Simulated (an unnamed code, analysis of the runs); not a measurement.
# Scatterers in a linear Zn chain, part 4 of 4

Aim: how strongly do single defects scatter electrons in this chain?

unnamed code; DFT RPBE, plane waves, PAW; relaxation of a chain's period (the session's first sound run).

So far, conductance of the junction (G₀): step 5 (transmission between the leads, 14 atoms, defect one Zn …) 0.0576.

### 7. Transmission, 16 atoms, defect HH set into the chain

This step: DFT RPBE, plane waves, PAW; transmission of a junction in a chain (unnamed code).

The transmission is computed for this geometry in the same way.

input.yaml reads:

```yaml
crystal:
  lattice:
    - [7.5, 0.0, 0.0]
    - [0.0, 7.5, 0.0]
    - [0.0, 0.0, 38.3145944564]
  atoms:
    - { symbol: Zn, position: [0.5, 0.5, 0.0] }
    - { symbol: Zn, position: [0.5, 0.5, 0.068654917] }
    - { symbol: Zn, position: [0.5, 0.5, 0.137309835] }
    - { symbol: Zn, position: [0.5, 0.5, 0.205964752] }
    - { symbol: Zn, position: [0.5, 0.5, 0.2718955272] }
    - { symbol: Zn, position: [0.5, 0.5, 0.3375832205] }
    - { symbol: Zn, position: [0.5, 0.5, 0.4028497145] }
    - { symbol: Zn, position: [0.5, 0.5, 0.4671568322] }
    - { symbol: Zn, position: [0.5, 0.5, 0.5985986691] }
    - { symbol: Zn, position: [0.5, 0.5, 0.662901203] }
    - { symbol: Zn, position: [0.5, 0.5, 0.7282707675] }
    - { symbol: Zn, position: [0.5, 0.5, 0.794035248] }
    - { symbol: Zn, position: [0.5, 0.5, 0.862690165] }
    - { symbol: Zn, position: [0.5, 0.5, 0.931345083] }
    - { symbol: H, position: [0.5, 0.5, 0.5080937698] }
    - { symbol: H, position: [0.5, 0.5, 0.5576478465] }
kpoints:
  mp_grid: { grid: [1, 1, 4] }
scf:
  occupations: { method: fermi_dirac, width: 0.05 }
hamiltonian:
  xc: rpbe
output:
  transmission:
    e_range: [-2, 2]
    de: 0.035
    kmesh: [1, 1]
    reduced_basis: true
    leads: [[13, 0]]
  dos: { projected: true, e_range: [-4, 3] }
  write_potential: true
  write_density: true
  volumetric_format: npy
```

Started as:

```sh
$ dft run input.yaml --threads 4 --pin off --max-ram 8192MiB --backend cpu --events-out ev --progress --plain --runs-dir out
```

Numbers of over 12 decimals in the logs are rounded to 6 here.

The program printed:

```text
[...]
Crystal: 16 atoms, lattice volume = 2155.196 Å³
Basis set: ecut = 420 eV, 42153 PW (Γ)
Bands: 102, of which v1, the nominal top of the filled ones, is band 85 counted from 1 (84 counted from 0)
Symmetry: 8 space group operations
[...]
k-points: 3 of 4 (time reversal used)
[...]
SCF iter   1: F=—  HF=-46563.707679 eV  |F-HF|=—  |Δ(HF+E_count)|=         —  Δρ=4.09e-3  dr2=6.80e-1  ethr=1.77e-3  ⟨swp⟩=16.7  Hψ=1554  notcnv=0
[...]
SCF iter  12: F=-46563.519671 eV  HF=-46563.519671 eV  |F-HF|=4.64e-8  |Δ(HF+E_count)|=   5.92e-8  Δρ=7.26e-7  dr2=4.67e-8  ethr=5.88e-11  ⟨swp⟩=4.3  Hψ=855  notcnv=0
SCF 1 converged in 12 iterations: F = -46563.519671 eV  dr2 = 4.67e-8
[...]
transmission: 48 of 288 steps passed
transmission: 96 of 288 steps passed
[...]
transmission: 288 of 288 steps passed
[...]
Second SCF, for the conductance: iteration 1, dr2 2.350e-3 eV
Second SCF, for the conductance: iteration 2, dr2 3.659e-3 eV
Second SCF, for the conductance: iteration 3, dr2 9.585e-5 eV
Second SCF, for the conductance: iteration 4, dr2 3.187e-5 eV
Second SCF, for the conductance: iteration 5, dr2 2.314e-5 eV
Second SCF, for the conductance: iteration 6, dr2 5.314e-7 eV
Second SCF, for the conductance: iteration 7, dr2 1.207e-7 eV
Second SCF, for the conductance: iteration 8, dr2 9.705e-9 eV
transmission: 48 of 288 steps passed
transmission: 96 of 288 steps passed
[...]
transmission: 288 of 288 steps passed
SCF converged after 12 iterations
Free energy (F): -46563.519671 eV
[...]
Internal energy: -46563.494181 eV  (E = F + TS)
E sigma→0 (E₀):  -46563.506926 eV
Entropy (-TS):   -0.025490 eV (-1.593 meV/atom)
Fermi energy:    -1.058336 eV
[...]
--- Band table (eV) ---
  k-point 0: bands = [... 81 lower, -3.1182, -2.7831, -1.8891, -1.3402, -0.8218, -0.8218, -0.7772, -0.7772, ... 13 higher]
  k-point 1: bands = [... 81 lower, -3.2542, -2.6450, -1.9951, -1.2625, -0.8210, -0.8210, -0.7786, -0.7786, ... 13 higher]
  k-point 2: bands = [... 81 lower, -3.3878, -2.5132, -2.1144, -1.1941, -0.8202, -0.8202, -0.7800, -0.7800, ... 13 higher]
--- Transmission ---
  basis      : 497 plane waves across, 48 finite elements along
  points     : 1, standing for a mesh of 1 x 1
[...]
filled         : 242.0 meV under the level at which it is neutral
    channels       : 1.000000e0 a spin
[...]
junction   : crystal 0 to crystal 0, 0.62 to 36.30 Å
    transmission   : 7.759887e-2 a spin
[...]
conductance    : 1.0322e13 S/m² at 300 K (1.0199e13 on every other energy)
[...]
resistance     : 8.9605e-2 Ω µm² beyond half of each lead's own
```

Run time: 1.7 min. Hardware: 4 threads of Intel Xeon 6975P-C (Granite Rapids), shared host; peak memory 4.8 GiB; 6.2 min of CPU time.

This step gave:

| Quantity | Value |
| --- | --- |
| energy at zero smearing | -46563.5069 eV |
| transmission at the energy nearest the Fermi level, one spin | 0.07760 |
| channels at the energy nearest the Fermi level, one spin | 1 |
| step of the lead's Hamiltonian | 14.8 meV |
| conductance of the junction | 0.07494 G₀ |

Transmission, one spin against energy, zero at the Fermi level:

| energy (eV) | transmission, one spin |
| --- | --- |
| -2.00 | 0.424 |
| -1.90 | 0.425 |
| -1.79 | 0.423 |
| -1.69 | 0.415 |
| -1.58 | 0.403 |
| -1.48 | 0.384 |
| -1.37 | 0.360 |
| -1.23 | 0.322 |
| -1.12 | 0.290 |
| -1.02 | 0.258 |
| -0.92 | 0.228 |
| -0.81 | 0.201 |
| -0.70 | 0.177 |
| -0.60 | 0.157 |
| -0.49 | 0.139 |
| -0.39 | 0.125 |
| -0.28 | 0.112 |
| -0.18 | 0.101 |
| -0.07 | 0.0884 |
| -0.01 | 0.0776 |
| 0.07 | 0.0601 |
| 0.17 | 0 |
| 0.28 | 0 |
| 0.38 | 0 |
| 0.48 | 0.00542 |
| 0.59 | 0.0164 |
| 0.69 | 0.0701 |
| 0.80 | 0.0986 |
| 0.91 | 0.119 |
| 1.01 | 0.138 |
| 1.11 | 0.157 |
| 1.22 | 0.179 |
| 1.36 | 0.215 |
| 1.47 | 0.249 |
| 1.57 | 0.294 |
| 1.68 | 0.365 |
| 1.78 | 0.436 |
| 1.89 | 0.632 |
| 1.99 | 0.836 |

Table of open channels of the lead, one spin by energy, zero at the Fermi level:

energy (eV), open channels of the lead, one spin and a bar:
```
    -2.00       1.00 ########
    -1.90       1.00 ########
    -1.79       1.00 ########
    -1.69       1.00 ########
    -1.58       1.00 ########
    -1.48       1.00 ########
    -1.37       1.00 ########
    -1.23       1.00 ########
    -1.12       1.00 ########
    -1.02       1.00 ########
    -0.92       1.00 ########
    -0.81       1.00 ########
    -0.70       1.00 ########
    -0.60       1.00 ########
    -0.49       1.00 ########
    -0.39       1.00 ########
    -0.28       1.00 ########
    -0.18       1.00 ########
    -0.07       1.00 ########
    -0.01       1.00 ########
     0.07       1.00 ########
     0.17       0.00 
     0.28       0.00 
     0.38       0.00 
     0.48       2.00 ###############
     0.59       3.00 ######################
     0.69       3.00 ######################
     0.80       3.00 ######################
     0.91       3.00 ######################
     1.01       3.00 ######################
     1.11       3.00 ######################
     1.22       3.00 ######################
     1.36       3.00 ######################
     1.47       3.00 ######################
     1.57       3.00 ######################
     1.68       3.00 ######################
     1.78       4.00 ##############################
     1.89       4.00 ##############################
     1.99       4.00 ##############################
```

Projected DOS an atom over height of the atomic layer and energy from the Fermi level. Layers: Zn Zn Zn Zn Zn Zn Zn Zn H H Zn Zn Zn Zn Zn Zn (hydrogen named only where alone); broadened by a Gaussian of 0.15 eV, since few k-points sample the long cell.

Ten even steps from '_' (0.000 states/eV) to '@' (0.496 states/eV), each cell a mean:
```
........____________________....
****++++==--::--::::----====++**
====----::::::::....::::::----==
________________________________
________________________________
________________________________
________......::::::--......____
____________..::....::....______
......__________....__________..
####++::____..--====--..____::++
====--..______::::::::______..--
..__::==--..__..----..__..--==--
....==##**::__--++++--__::**%%++
::::::::--::__..::::..__::--::::
%%%%..::****....==++::..##%%::..
++++::..====....----....++++..::
::--%%::..**==..====..--**::--##
::==@@--::##==..====..==##::==@@
++++--##::==**..====..++==::##--
####--@@--++%%..++==..##==--@@--
****##++##::%%::==++::%%::##++**
**++##==##::##::====::%%::##++**
```
Columns: height of the atomic layer (Å) from 0 to 35.7 (not evenly spaced); rows upwards: energy from the Fermi level (eV) from -3.98 to 1.47.

The conductance is 0.0749 G₀, with 1 channel a spin open in the lead. The lead's Hamiltonian steps by 14.8 meV, which the program lets pass, though it counts in the error estimate. The largest term of the program's error estimate is 99 %.

### 8. Landauer integrals

This step: Landauer integrals over the computed T(E), interpolated linearly between its energies (analysis of the runs above).

Conductance and thermopower are moments of T(E) over the thermal window; sliding the window along E stands for a gate that leaves T(E) rigid.

This step gave:

```
conductance at 300 K, interpolated from T(E) : 0.07477 G₀
thermopower at 300 K                         : 22.14 μV/K
Lorenz number over L0                        : 0.9028
```

T(E) held rigid; rough near sharp steps of T(E). The conductance at 300 K by shift of the leads' level:

| shift of the leads' level (eV) | conductance at 300 K (G₀) |
| --- | --- |
| -1.65 | 0.411 |
| -1.50 | 0.389 |
| -1.35 | 0.355 |
| -1.20 | 0.313 |
| -1.05 | 0.267 |
| -0.90 | 0.225 |
| -0.75 | 0.187 |
| -0.60 | 0.157 |
| -0.45 | 0.133 |
| -0.30 | 0.114 |
| -0.15 | 0.0971 |
| 0.00 | 0.0748 |
| 0.15 | 0.0180 |
| 0.45 | 0.00361 |
| 0.60 | 0.0285 |
| 0.75 | 0.0852 |
| 0.90 | 0.118 |
| 1.05 | 0.145 |
| 1.20 | 0.175 |
| 1.35 | 0.213 |
| 1.50 | 0.264 |
| 1.65 | 0.357 |

T(E) held rigid; rough near sharp steps of T(E). Table of thermopower at 300 K by shift of the leads' level:

| shift of the leads' level (eV) | thermopower at 300 K (μV/K) |
| --- | --- |
| -1.65 | 1.99 |
| -1.55 | 3.03 |
| -1.50 | 3.59 |
| -1.40 | 4.75 |
| -1.30 | 5.90 |
| -1.20 | 6.94 |
| -1.15 | 7.39 |
| -1.05 | 8.14 |
| -0.95 | 8.62 |
| -0.90 | 8.76 |
| -0.80 | 8.86 |
| -0.70 | 8.73 |
| -0.65 | 8.60 |
| -0.55 | 8.24 |
| -0.45 | 7.83 |
| -0.35 | 7.51 |
| -0.30 | 7.46 |
| -0.20 | 7.93 |
| -0.10 | 10.6 |
| -0.05 | 14.2 |
| 0.05 | 39.7 |
| 0.15 | 153 |
| 0.20 | 279 |
| 0.45 | -131 |
| 0.55 | -103 |
| 0.65 | -60.8 |
| 0.70 | -37.0 |
| 0.80 | -17.4 |
| 0.90 | -11.6 |
| 0.95 | -10.4 |
| 1.05 | -9.33 |
| 1.15 | -9.19 |
| 1.20 | -9.29 |
| 1.30 | -9.69 |
| 1.40 | -10.3 |
| 1.50 | -12.1 |
| 1.55 | -14.8 |
| 1.65 | -8.53 |

The two levels move by half the bias each and T(E) is held rigid. Current from the zero-bias T(E) against bias:

| bias (V) | current from the zero-bias T(E) (μA) |
| --- | --- |
| 0.000 | 0 |
| 0.100 | 0.574 |
| 0.200 | 1.11 |
| 0.300 | 1.59 |
| 0.400 | 2.02 |
| 0.500 | 2.43 |
| 0.600 | 2.87 |
| 0.700 | 3.32 |
| 0.800 | 3.80 |
| 0.900 | 4.31 |
| 1.000 | 4.86 |
| 1.100 | 5.46 |
| 1.200 | 6.13 |
| 1.300 | 6.91 |
| 1.400 | 7.80 |
| 1.500 | 8.81 |
| 1.600 | 9.91 |
| 1.700 | 11.1 |
| 1.800 | 12.4 |
| 1.900 | 13.8 |
| 2.000 | 15.2 |

By hand, Mott's formula: S = −(π²k²T/3e) d ln T/dE, and π²k²T/3e = 7.33 μV/K × eV at 300 K. The computed T is 0.0884 at -0.075 eV and 0.0601 at +0.065 eV, so d ln T/dE ≈ -2.76 per eV and S ≈ 20.2 μV/K, against 22.1 from the integrals.

The thermopower is 22.1 μV/K. The Lorenz ratio is 0.90, where the Wiedemann-Franz law gives 1. Moving the level by up to 0.1 eV either way gives 11 to 78 μV/K.

### 9. Results

```
conductance of the perfect wire    : 0.0345 G₀
conductance, one Zn replaced by As : 0.0576 G₀ (one error term of 275 %, so a rough value at best)
conductance, HH set into the chain : 0.0749 G₀ (one error term of 99 %, so a rough value at best)
thermopower, HH set into the chain : 22.1 μV/K (rough, as the conductance is)
```

In words: Summed over the computed window, 37 % of the lead's open channels pass the defect; the conductance at 300 K is 0.0576 G₀. A plain interpolation of the computed T(E) gives 0.0791 G₀ for that run; the program's 0.0576 G₀ comes from its own average, which also places band edges between the computed energies. With HH set into the chain, 8 % of the conductance of that run's own lead (0.998 G₀) is left, but 217 % of the perfect wire's own run (0.0345 G₀): the two leads differ, so the share is not well defined. Transport is coherent and elastic here: the atoms are frozen, so scattering by vibrations plays no part. In 2 junction runs the lead taken from the cell conducts 0.0805 G₀ to 0.998 G₀ against 0.0345 G₀ for the perfect chain's own run, a sign of another magnetic state or a shifted level there. The free region is short: held atoms still bear up to 0.4 eV/Å after a relaxation. In 1 run the program finds the step of the lead's Hamiltonian too large, so longer leads may change the transmission. One term of the program's error estimate for a conductance, of a junction or of the perfect wire, reaches 275 % in this session. A cell with an odd number of electrons ran without spin; a level of the scatterer near the Fermi level could split if spin were allowed. The lead's cell of one atom keeps the chain straight and evenly spaced; a zigzag or dimerised form may lie lower. The second SCF at the leads' temperature was given up in a run, so its level rests on the typed smearing.

[Logs are printed without paths, hosts, clocks, repeated set-up lines and the standing remarks that a program may print on its own settings, such as how far it seeks lower states.]

[Hosts, paths, dates, database ids (printed as entryN), source tags and the programs' standing remarks are cut or masked in the printed files.]
